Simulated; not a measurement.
## NiTe2 monolayer: parallel and opposed starts

Aim: find out whether NiTe2 monolayer keeps magnetic moments.

Main program and level: unnamed code; PBE with U = 5.4 eV on Ni d, ortho-atomic projectors; plane waves, U on orthogonalised atomic orbitals unless named otherwise, collinear spin, no spin–orbit coupling.

This is a report of a sequence of runs, with most program output left out.

### 1. The starting structure

The cell holds 3 atoms: 1 Ni and 2 Te. Cell: a = 3.861 Å, b = 3.861 Å, c = 17.648 Å, α = 90.0°, β = 90.0°, γ = 120.0°. It derives from NiTe2. one layer cut from the bulk crystal, unrelaxed, 15 A of vacuum. Vacuum lies along c.

### 2. Which atoms carry moments

One run in the crystal's own cell, under PBE with U = 5.4 eV on Ni d, ortho-atomic projectors, shows which elements keep a moment. Transition or f elements with 0.3 μB or more enter the spin model; moments induced on other atoms do not.

File input.yaml:

```yaml
crystal:
  lattice:
    - [3.860999951, 0.0, 0.0]
    - [-1.930499976, 3.343724042, 0.0]
    - [0.0, 0.0, 17.6485]
  atoms:
    - { symbol: Ni, position: [0.0, 0.0, 0.5], spin: 2.0 }
    - { symbol: Te, position: [0.666666667, 0.333333333, 0.575035] }
    - { symbol: Te, position: [0.333333333, 0.666666667, 0.424965] }
magnetization:
  spin_polarized: true
kpoints:
  mp_grid: { grid: [8, 8, 1] }
hamiltonian:
  xc: pbe
  hubbard:
    sites: [{ species: Ni, l: d, u_eff: 5.4 }]
    projectors: ortho-atomic
scf:
  occupations: { method: fermi_dirac, width: 0.05 }
output:
  eigenvalues: true
```

Launch:

```bash
> dft run input.yaml --threads 4 --pin off --max-ram 8192MiB --backend cpu --events-out ev --progress --plain --runs-dir out
```

The job ended after 33 s (4 threads of Arm Neoverse V2, shared host; peak memory 0.81 GiB).

No atom keeps a moment above 0.05 μB.

The run ends non-magnetic; no element reaches 0.3 μB.

### 3. Parallel start

The parallel start is run again with a narrower occupation width, which is kinder to small moments.

Edit input.yaml of step 2 so:

```diff
@@ -19,3 +19,3 @@
 scf:
-  occupations: { method: fermi_dirac, width: 0.05 }
+  occupations: { method: fermi_dirac, width: 0.04 }
 output:
```

It took 18 s on 4 threads; peak memory 0.78 GiB.

Spin moment in the sphere by atom:

| atom | spin moment in the sphere (μB) |
| --- | --- |
| Ni1 | 0.0923 |
| Te2 | -0.0112 |
| Te3 | -0.0112 |

The run ends weakly magnetic.

### 4. Compensated q=(0,1/2,0) +− start

Some crystals lose a parallel moment but keep an opposed one, so this pattern is tried.

input.yaml, the sections that differ from step 3:

```yaml
crystal:
  lattice:
    - [3.860999951, 0.0, 0.0]
    - [-3.860999952, 6.687448084, 0.0]
    - [0.0, 0.0, 17.6485]
  atoms:
    - { symbol: Ni, position: [0.0, 0.0, 0.5], spin: 2.0 }
    - { symbol: Ni, position: [0.0, 0.5, 0.5], spin: -2.0 }
    - { symbol: Te, position: [0.666666667, 0.1666666665, 0.575035] }
    - { symbol: Te, position: [0.666666667, 0.6666666665, 0.575035] }
    - { symbol: Te, position: [0.333333333, 0.3333333335, 0.424965] }
    - { symbol: Te, position: [0.333333333, 0.8333333335, 0.424965] }
kpoints:
  mp_grid: { grid: [8, 4, 1] }
output:
  eigenvalues: true
  write_density: true
  write_potential: true
  elf: true
  volumetric_format: npy
# magnetization, hamiltonian, scf: as in step 3
```

It took 2.4 min on 4 threads; peak memory 2.2 GiB.

No atom keeps a moment above 0.05 μB.

The run ends non-magnetic.

### 5. Summary of results

```
start “parallel +”                 : weakly magnetic, largest moment 0.092 μB, 0.0 meV an atom
start “compensated q=(0,1/2,0) +−” : non-magnetic, largest moment 0 μB, 0.2 meV an atom
```

**Reading.** NiTe2 monolayer kept no moment of 0.3 μB in the first parallel run. Of the further starts the lowest ends weakly magnetic, with moments up to 0.09 μB. Moments of this size hang on the mesh and the occupation width. Energies are taken at zero occupation width, and those of different cells carry their own mesh errors.

[Logs and program files are shortened in this print: banners, set-up blocks, solver, clock and traceback lines can be left out without a mark of their own.]

[Logs are printed without paths, hosts, clocks, repeated set-up lines and the standing remarks that a program may print on its own settings, such as how far it seeks lower states.]

[Hosts, paths, dates, database ids (printed as entryN), source tags and the programs' standing remarks are cut or masked in the printed files.]

[Where a cell is said to come from a database of computed structures, the database is the Materials Project.]
